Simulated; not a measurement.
# I(V) of Au(100) / 3 layers LiH / Ag(100), part 2 of 2

How does Au(100) / 3 layers LiH / Ag(100) conduct as the bias rises, and where does the voltage fall?

unnamed code; plane-wave DFT, PBE+D3(BJ), PAW files; relaxation of a short slab with its lowest layers held; PAW set soft_1 (the session's first sound run).

So far. Step 2 (Relaxation of a short slab): One spacing between layers goes from 2.90 Å at the start to 1.78 Å. The largest force component on a free atom ends at 0.0066 eV/Å, under the tolerance of 0.03, after 18 steps.

### Step 3. The bias sweep

Bulk layers are now laid under and over the relaxed middle, so that the leads repeat exactly. The density is solved on a 7×7 mesh with one point along the slab's normal, since vacuum closes the cell; the transmission takes a finer 20×20 mesh, because tunnelling weighs small parts of the zone. The current is taken at 300 K, and the energy step of 0.036 eV resolves that Fermi function; the density is filled with the wider smearing of 0.1 eV, which the coarser mesh needs. The outer part of each lead acts as a reservoir. Both signs of the bias are run because the two electrodes differ.

This step: plane-wave DFT, PBE, PAW files; density and current solved under bias between two reservoirs (Landauer), middle relaxed in a short slab, bulk layers laid on; PAW set soft_1.

System of this step: Au(100) / 3 layers LiH / Ag(100). The cell holds 31 atoms: 13 Au, 3 H, 3 Li and 12 Ag. Its edges and angles: a = 2.884 Å, b = 2.884 Å, c = 68.740 Å, α = 90.0°, β = 90.0°, γ = 90.0°. It derives from LiH and Ag and Au. Regions: left lead, 13 atoms (13 Au); barrier, 6 atoms (3 H and 3 Li); right lead, 12 atoms (12 Ag). Vacuum lies along c.

Contents of input.yaml:

```yaml
crystal:
  lattice:
    - [2.8837582304, 0.0, 0.0]
    - [0.0, 2.8837582304, 0.0]
    - [0.0, 0.0, 68.7404414324]
  atoms:
    - { symbol: Au, position: [0.0, 0.0, 0.1018323399] }
    - { symbol: Au, position: [0.5, 0.5, 0.1314964643] }
    - { symbol: Au, position: [0.0, 0.0, 0.1611605886] }
    - { symbol: Au, position: [0.5, 0.5, 0.1908247129] }
    - { symbol: Au, position: [0.0, 0.0, 0.2204888372] }
    - { symbol: Au, position: [0.5, 0.5, 0.2501529615] }
    - { symbol: Au, position: [0.0, 0.0, 0.2798170858] }
    - { symbol: Au, position: [0.5, 0.5, 0.3094812101] }
    - { symbol: Au, position: [0.0, 0.0, 0.3391453345] }
    - { symbol: Au, position: [0.5, 0.5, 0.3688094588] }
    - { symbol: Au, position: [0.0, 0.0, 0.3984735831] }
    - { symbol: Au, position: [0.5, 0.5, 0.4287206904] }
    - { symbol: Au, position: [0.0, 0.0, 0.4589870225] }
    - { symbol: H, position: [0.0, 0.0, 0.4858469041] }
    - { symbol: Li, position: [0.5, 0.5, 0.4849466055] }
    - { symbol: H, position: [0.5, 0.5, 0.5133662168] }
    - { symbol: Li, position: [0.0, 0.0, 0.5137796832] }
    - { symbol: H, position: [0.0, 0.0, 0.5414231084] }
    - { symbol: Li, position: [0.5, 0.5, 0.5419921107] }
    - { symbol: Ag, position: [0.0, 0.0, 0.5700944561] }
    - { symbol: Ag, position: [0.5, 0.5, 0.5997882463] }
    - { symbol: Ag, position: [0.0, 0.0, 0.6296261877] }
    - { symbol: Ag, position: [0.5, 0.5, 0.6594641291] }
    - { symbol: Ag, position: [0.0, 0.0, 0.6893020705] }
    - { symbol: Ag, position: [0.5, 0.5, 0.7191400118] }
    - { symbol: Ag, position: [0.0, 0.0, 0.7489779532] }
    - { symbol: Ag, position: [0.5, 0.5, 0.7788158946] }
    - { symbol: Ag, position: [0.0, 0.0, 0.8086538359] }
    - { symbol: Ag, position: [0.5, 0.5, 0.8384917773] }
    - { symbol: Ag, position: [0.0, 0.0, 0.8683297187] }
    - { symbol: Ag, position: [0.5, 0.5, 0.8981676601] }
kpoints:
  mp_grid: { grid: [7, 7, 1] }
hamiltonian:
  xc: pbe
  pseudopotentials: { kind: paw, paw: { folder: soft_1 } }
scf:
  occupations: { method: fermi_dirac, width: 0.1 }
  max_iter: 80
output:
  current_voltage:
    leads: [[4, 6], [25, 27]]
    bias: [0.5, -0.5, 1.0, -1.0]
    kmesh: [20, 20]
    de: 0.036
    electrode_ends: [12, 19]
  write_potential: true
  write_density: true
  volumetric_format: npy
  elf: true
```

Command:

```console
dft run input.yaml --threads 4 --pin off --max-ram 15360MiB --backend cpu --events-out ev --progress --plain --runs-dir out
```

Numbers of over 12 decimals in the logs are rounded to 6 here.

The program printed:

```text
[...]
Crystal: 31 atoms, lattice volume = 571.650 Å³
Basis set: ecut = 420 eV, 11113 PW (Γ)
Bands: 293, of which v1, the nominal top of the filled ones, is band 244 counted from 1 (243 counted from 0)
Symmetry: 8 space group operations
[...]
k-points: 10 of 49
[...]
SCF iter   1: F=—  HF=-262729.052854 eV  |F-HF|=—  |Δ(HF+E_count)|=         —  Δρ=7.35e-2  dr2=7.57e2  ethr=3.10e-3  ⟨swp⟩=6.5  Hψ=10940  notcnv=0  defer=102
[...]
SCF iter  12: F=-262716.116611 eV  HF=-262716.116611 eV  |F-HF|=1.20e-8  |Δ(HF+E_count)|=   4.66e-9  Δρ=1.94e-6  dr2=3.12e-8  ethr=2.05e-11  ⟨swp⟩=15.3  Hψ=13690  notcnv=0
SCF 1 converged in 12 iterations: F = -262716.116611 eV  dr2 = 3.12e-8
[...]
bias +0 V, iteration  1: dr2 9.38e-2 eV, mean Fermi level 13.6122 eV
bias +0 V, iteration  2: dr2 1.37e-2 eV, mean Fermi level 13.6070 eV
bias +0 V, iteration  3: dr2 5.46e-4 eV, mean Fermi level 13.6105 eV
bias +0 V, iteration  4: dr2 1.14e-4 eV, mean Fermi level 13.6116 eV
bias +0 V, iteration  5: dr2 1.11e-5 eV, mean Fermi level 13.6120 eV
bias +0 V, iteration  6: dr2 8.39e-7 eV, mean Fermi level 13.6122 eV
bias +0 V, iteration  7: dr2 2.55e-8 eV, mean Fermi level 13.6123 eV
bias +0.5 V, iteration  1: dr2 3.72e1 eV, mean Fermi level 13.5953 eV
bias +0.5 V, iteration  2: dr2 5.17e0 eV, mean Fermi level 13.5986 eV
bias +0.5 V, iteration  3: dr2 2.52e-1 eV, mean Fermi level 13.6031 eV
bias +0.5 V, iteration  4: dr2 6.13e-3 eV, mean Fermi level 13.6042 eV
bias +0.5 V, iteration  5: dr2 9.47e-5 eV, mean Fermi level 13.6043 eV
bias +0.5 V, iteration  6: dr2 2.63e-5 eV, mean Fermi level 13.6045 eV
bias +0.5 V, iteration  7: dr2 3.22e-6 eV, mean Fermi level 13.6045 eV
bias +0.5 V, iteration  8: dr2 3.79e-7 eV, mean Fermi level 13.6045 eV
bias +0.5 V, iteration  9: dr2 3.55e-8 eV, mean Fermi level 13.6045 eV
bias -0.5 V, iteration  1: dr2 8.81e-4 eV, mean Fermi level 13.6211 eV
bias -0.5 V, iteration  2: dr2 1.83e-4 eV, mean Fermi level 13.6191 eV
bias -0.5 V, iteration  3: dr2 4.84e-5 eV, mean Fermi level 13.6188 eV
bias -0.5 V, iteration  4: dr2 3.05e-5 eV, mean Fermi level 13.6189 eV
bias -0.5 V, iteration  5: dr2 4.74e-6 eV, mean Fermi level 13.6189 eV
bias -0.5 V, iteration  6: dr2 3.63e-7 eV, mean Fermi level 13.6188 eV
bias -0.5 V, iteration  7: dr2 7.88e-9 eV, mean Fermi level 13.6189 eV
bias +1 V, iteration  1: dr2 3.07e-3 eV, mean Fermi level 13.5962 eV
bias +1 V, iteration  2: dr2 5.68e-4 eV, mean Fermi level 13.5975 eV
bias +1 V, iteration  3: dr2 9.76e-5 eV, mean Fermi level 13.5976 eV
bias +1 V, iteration  4: dr2 4.16e-5 eV, mean Fermi level 13.5982 eV
bias +1 V, iteration  5: dr2 9.77e-6 eV, mean Fermi level 13.5980 eV
bias +1 V, iteration  6: dr2 8.59e-7 eV, mean Fermi level 13.5979 eV
bias +1 V, iteration  7: dr2 6.73e-8 eV, mean Fermi level 13.5979 eV
bias -1 V, iteration  1: dr2 6.90e-3 eV, mean Fermi level 13.6313 eV
bias -1 V, iteration  2: dr2 2.09e-4 eV, mean Fermi level 13.6260 eV
bias -1 V, iteration  3: dr2 7.18e-5 eV, mean Fermi level 13.6257 eV
bias -1 V, iteration  4: dr2 3.23e-5 eV, mean Fermi level 13.6259 eV
bias -1 V, iteration  5: dr2 3.95e-6 eV, mean Fermi level 13.6258 eV
bias -1 V, iteration  6: dr2 3.09e-6 eV, mean Fermi level 13.6256 eV
bias -1 V, iteration  7: dr2 5.94e-8 eV, mean Fermi level 13.6257 eV
transmission: 264 of 2640 steps passed
transmission: 532 of 2640 steps passed
[...]
transmission: 2706 of 2706 steps passed
WARN: The output density's exchange-correlation potential varies sharply where the density is thin. Do not read a vacuum level from v_tot or v_xc, or from such a field of the output density. On a cell that repeats whose density bears no net charge and no dipole along the vacuum's axis use v_es (v_loc + v_h of the components); under efield.dipole_correction with no amplitude use v_es + v_field, which holds any externa [...]
SCF converged after 12 iterations
Free energy (F): -262716.116611 eV
[...]
Internal energy: -262715.936055 eV  (E = F + TS)
E sigma→0 (E₀):  -262716.026333 eV
Entropy (-TS):   -0.180556 eV (-5.824 meV/atom)
Fermi energy:    13.600324 eV
[...]
--- Band table (eV; the first three rows and the last of 10) ---
  k-point 0: bands = [... 240 lower, 11.5675, 11.5693, 11.5693, 11.6777, 11.8184, 11.8184, 11.8501, 11.9586, ... 45 higher]
  k-point 1: bands = [... 240 lower, 11.5921, 11.6406, 11.6799, 11.7610, 11.8033, 11.9083, 11.9445, 12.2987, ... 45 higher]
  k-point 2: bands = [... 240 lower, 11.6470, 11.7043, 11.8404, 11.8995, 12.1488, 12.6672, 13.0876, 13.5597, ... 45 higher]
  k-point 9: bands = [... 240 lower, 15.5467, 15.7885, 15.8769, 15.9283, 16.0553, 16.2324, 16.3750, 16.4530, ... 45 higher]
--- Current–voltage curve ---
  leads      : [4, 6] from 7.00 to 27.39 and [25, 27] from 39.19 to 61.74 Å, reservoirs outside 19.98 and 47.39
  electrodes : end at 31.55 and 39.19 Å
  density    : 315 bands, filled at a thermal energy of 1.000e-1 eV; current at 300 K
  bias (V)   current (A)   every other point   every other energy   edges, levels   drop (V)   electrons moved   misfit (meV)   iterations
        +0      0.0000e0            0.0000e0             0.0000e0        0.0000e0     +0.000            0.00e0           71.4   7
      +0.5     4.9464e-6           4.9517e-6            4.9466e-6      3.3258e-12     +0.449           5.58e-3           71.8   9
      -0.5    -4.9779e-6          -4.9859e-6           -4.9780e-6      1.5716e-11     -0.450          -5.52e-3           70.6   7
        +1     9.8374e-6           9.8556e-6            9.8376e-6      1.2833e-11     +0.897           1.13e-2           73.7   7
        -1    -9.9385e-6          -9.9338e-6           -9.9382e-6      1.4107e-11     -0.903          -1.10e-2           69.3   7
  At 0 V the conductance is 9.9552e-6 S, 1.1971e14 S/m².
```

Run time: 19 min. Hardware: 4 threads of Arm Neoverse V2, shared host; peak memory 4.6 GiB; 67 min of CPU time.

Numbers from this step:

```yaml
free_energy: -262716.1166 eV
energy_at_zero_smearing: -262716.0263 eV
fermi_energy: 13.60 eV
conductance_at_0_v: 1.20e14 S/m²
conductance_at_0_v_per_cell: 0.1285 G₀
current_at_0p5_v: 4.95e-6 A
voltage_drop_at_0p5_v: 0.4485 V
current_at_minus_0p5_v: -4.98e-6 A
voltage_drop_at_minus_0p5_v: -0.4498 V
current_at_1_v: 9.84e-6 A
voltage_drop_at_1_v: 0.8966 V
current_at_minus_1_v: -9.94e-6 A
voltage_drop_at_minus_1_v: -0.9035 V
cell_area: 8.316 Å²
i_v_at_the_lowest_positive_bias_per_cell: 0.1277 G₀
```

Cell area 8.316 Å². The current through one cell, I by bias:

| bias (V) | current through one cell, I (μA) |
| --- | --- |
| -1.000 | -9.94 |
| -0.500 | -4.98 |
| 0.000 | 0 |
| 0.500 | 4.95 |
| 1.000 | 9.84 |

Curves for up to five of the biases; the window between the two Fermi levels is ±V/2. Transmission per spin, zone mean against energy, zero at the mean Fermi level; read off at these points:

| energy (eV) | 0 V | 0.5 V | -0.5 V | 1 V | -1 V |
| --- | --- | --- | --- | --- | --- |
| -0.792 | - | - | - | 0.107 | 0.113 |
| -0.720 | - | - | - | 0.108 | 0.114 |
| -0.648 | - | - | - | 0.110 | 0.115 |
| -0.540 | - | 0.114 | 0.115 | 0.113 | 0.117 |
| -0.468 | - | 0.116 | 0.118 | 0.114 | 0.118 |
| -0.396 | - | 0.118 | 0.119 | 0.116 | 0.120 |
| -0.324 | - | 0.119 | 0.121 | 0.118 | 0.121 |
| -0.252 | 0.122 | 0.121 | 0.122 | 0.120 | 0.123 |
| -0.144 | 0.123 | 0.124 | 0.125 | 0.123 | 0.125 |
| -0.072 | 0.126 | 0.126 | 0.127 | 0.125 | 0.126 |
| 0.000 | 0.129 | 0.128 | 0.128 | 0.126 | 0.128 |
| 0.072 | 0.130 | 0.130 | 0.130 | 0.128 | 0.130 |
| 0.144 | 0.132 | 0.132 | 0.132 | 0.131 | 0.131 |
| 0.252 | 0.135 | 0.135 | 0.135 | 0.134 | 0.134 |
| 0.324 | - | 0.137 | 0.137 | 0.136 | 0.136 |
| 0.396 | - | 0.140 | 0.139 | 0.139 | 0.138 |
| 0.468 | - | 0.142 | 0.141 | 0.141 | 0.139 |
| 0.540 | - | 0.144 | 0.143 | 0.144 | 0.141 |
| 0.648 | - | - | - | 0.148 | 0.143 |
| 0.720 | - | - | - | 0.151 | 0.145 |
| 0.792 | - | - | - | 0.154 | 0.143 |

Table of open channels of the leads at 0 V, zone mean by energy, zero at the Fermi level:

| energy (eV) | channels left | channels right |
| --- | --- | --- |
| -0.288 | 0.902 | 0.892 |
| -0.252 | 0.902 | 0.892 |
| -0.216 | 0.912 | 0.892 |
| -0.180 | 0.922 | 0.892 |
| -0.144 | 0.922 | 0.892 |
| -0.108 | 0.932 | 0.902 |
| -0.072 | 0.932 | 0.932 |
| -0.036 | 0.943 | 0.932 |
| 0.000 | 0.953 | 0.932 |
| 0.036 | 0.953 | 0.932 |
| 0.072 | 0.922 | 0.932 |
| 0.108 | 0.943 | 0.932 |
| 0.144 | 0.953 | 0.912 |
| 0.180 | 0.963 | 0.932 |
| 0.216 | 0.963 | 0.932 |
| 0.252 | 0.963 | 0.932 |
| 0.288 | 0.973 | 0.932 |

Hartree potential energy less that at 0 V, planar mean against z:

| z (Å) | 0.5 V (eV) | -0.5 V (eV) | 1 V (eV) | -1 V (eV) |
| --- | --- | --- | --- | --- |
| 0 | -0.00827 | 0.00822 | -0.0182 | 0.0173 |
| 5 | 0.211 | -0.211 | 0.422 | -0.424 |
| 10 | 0.235 | -0.235 | 0.469 | -0.471 |
| 15 | 0.224 | -0.224 | 0.447 | -0.450 |
| 20 | 0.215 | -0.215 | 0.430 | -0.433 |
| 25 | 0.218 | -0.220 | 0.437 | -0.442 |
| 30 | 0.213 | -0.215 | 0.425 | -0.431 |
| 35 | 0.0314 | -0.0297 | 0.0693 | -0.0496 |
| 40 | -0.226 | 0.224 | -0.451 | 0.448 |
| 45 | -0.229 | 0.229 | -0.458 | 0.458 |
| 50 | -0.229 | 0.229 | -0.458 | 0.458 |
| 55 | -0.241 | 0.244 | -0.485 | 0.486 |
| 60 | -0.252 | 0.253 | -0.505 | 0.504 |
| 65 | -0.174 | 0.178 | -0.351 | 0.357 |

Valence density in the ca plane at fractional y = 0.000, with atoms of Au and H and Li and Ag within 0.2 Å of it. It is the smooth field of the valence electrons, not physical close to the nuclei.

Ten steps, logarithmic in the rise over the least value, from '0' (0 e/Å³) to '9' (20 e/Å³), each cell a mean:
```
00136887520000257885323210365101332258985100
00124665310001135664211100011001111136653100
11112332111111113332100000000000000012321101
11111111111111111111000000000000000001110011
11111222111111112221000000000000000011211011
11113554211111124543111000000000110124542100
00125786410000247875222210144001221257874100
00136898520000258986334310477202442369985200
```
Columns run along c (16.0 Å, from fractional 0.37 to 0.60 of the cell), rows up along a (2.9 Å). Atoms in or near the plane, at fractional coordinates: Au at (0.40, 0.00), Au at (0.46, 0.00), H at (0.49, 0.00), Li at (0.51, 0.00), H at (0.54, 0.00), Ag at (0.57, 0.00).

ELF in the ca plane at fractional y = 0.000, with atoms of Au and H and Li and Ag within 0.2 Å of it. It is the smooth field of the valence electrons, not physical close to the nuclei.

Values in units of 1e-1, 5 rows by 16 columns, each cell a mean:
```
3.3 5.8 4.3 9.6 3.0 3.7 7.4 7.4 3.9 5.0 1.9 1.6 3.6 5.3 2.0 1.6
2.2 3.5 2.9 4.8 1.2 0.5 3.7 4.2 2.4 2.5 1.8 1.7 2.1 2.6 1.8 1.7
2.0 2.4 2.2 1.4 1.0 1.0 1.2 1.6 1.9 1.8 1.9 1.7 1.9 1.8 1.9 1.7
2.5 4.3 3.4 7.2 1.5 0.5 5.4 5.9 2.9 3.2 1.8 1.7 2.6 3.4 1.8 1.7
3.6 6.6 4.6 9.9 3.7 5.7 7.6 7.7 4.4 5.8 2.0 1.5 4.1 6.1 2.0 1.6
```
Columns run along c (16.0 Å, from fractional 0.44 to 0.67 of the cell), rows up along a (2.9 Å). Atoms in or near the plane, at fractional coordinates: Au at (0.46, 0.00), H at (0.49, 0.00), Li at (0.51, 0.00), H at (0.54, 0.00), Ag at (0.57, 0.00), Ag at (0.63, 0.00).

Electrostatic potential energy in the ca plane at fractional y = 0.000, with atoms of Au and H and Li and Ag within 0.2 Å of it. With pseudopotentials it is smooth inside the atoms' cores, unlike the true potential.

Ten even steps from '0' (-35 eV) to '9' (16 eV), each cell a mean:
```
99972000489999840003775798533799558744645899
99985213799999963126899999877899999864447999
99998767999999997678999999999999999987789999
99999999999999999999999999999999999999999999
99999888999999998889999999999999999998899999
99997435899999985347999999888999999975568999
99983001599999851004887899745799889854446999
99972000489999830002762598512698338745845899
```
Columns run along c (16.0 Å, from fractional 0.37 to 0.60 of the cell; values clipped at the 3rd and 97th percentile), rows up along a (2.9 Å). Atoms in or near the plane, at fractional coordinates: Au at (0.40, 0.00), Au at (0.46, 0.00), H at (0.49, 0.00), Li at (0.51, 0.00), H at (0.54, 0.00), Ag at (0.57, 0.00).

The biased cycles converged, and the potential of a lead differs from one period to the next by at most 74 meV, more than the few hundredths of an eV wanted.

By hand: at 1 V the transmission averages 0.127 per spin between −V/2 and V/2, so I ≈ G0 T V = 7.748×10⁻⁵ S × 0.127 × 1 V = 9.8e-6 A, against 9.8e-6 A from the program's sum.

### Step 4. Differences of the sweep

This step: plane-wave DFT, PBE, PAW files; density and current solved under bias between two reservoirs (Landauer), differences of the sweep; PAW set soft_1.

Table of dI/dV by differences by bias:

| bias (V) | dI/dV by differences (G0 a cell) |
| --- | --- |
| -0.750 | 0.128 |
| -0.250 | 0.128 |
| 0.250 | 0.128 |
| 0.750 | 0.126 |

Rectification, by row:

| \|V\| (V) | I(+V) / \|I(-V)\| |
| --- | --- |
| 0.5 | 0.9937 |
| 1 | 0.9898 |

### Step 5. What came out

```json
{
 "conductance at 0 V": "1.2e14 S/m²",
 "current density at -1 V": "-1.20e14 A/m²",
 "current density at -0.5 V": "-5.99e13 A/m²",
 "current density at 0.5 V": "5.95e13 A/m²",
 "current density at 1 V": "1.18e14 A/m²",
 "voltage drop at 1 V": "0.897 V"
}
```

In words: The junction passes 1.2e14 A/m² at 1 V and has a conductance of 1.2e14 S/m² at 0 V. With 0.13 G0 per surface cell the junction lies between tunnelling and contact. 89.7 % of the bias falls between the cuts in the two leads at 1 V, the rest at the reservoirs. From 0.5 to 1 V in size, I/V changes by a factor of 0.99 on the positive branch (near linear) and 1.00 on the negative one (near linear). At ±1 V the two directions differ by 1.0 % (0.79 % on the half mesh), too little to show a rectification. The leads' potential fails to repeat by up to 74 meV, more than the few hundredths of an eV wanted. On every other k-point the current differs by up to 0.18 % (at 1 V), a sign, though no proof, that the mesh serves. So thin a layer is no tunnel barrier yet. Spin-orbit coupling is left out, which matters for Au. The LiH is strained by -0.12 % in plane.

[Logs are printed without paths, hosts, clocks, repeated set-up lines and the standing remarks that a program may print on its own settings, such as how far it seeks lower states.]

[Hosts, paths, dates, database ids (printed as entryN), source tags and the programs' standing remarks are cut or masked in the printed files.]
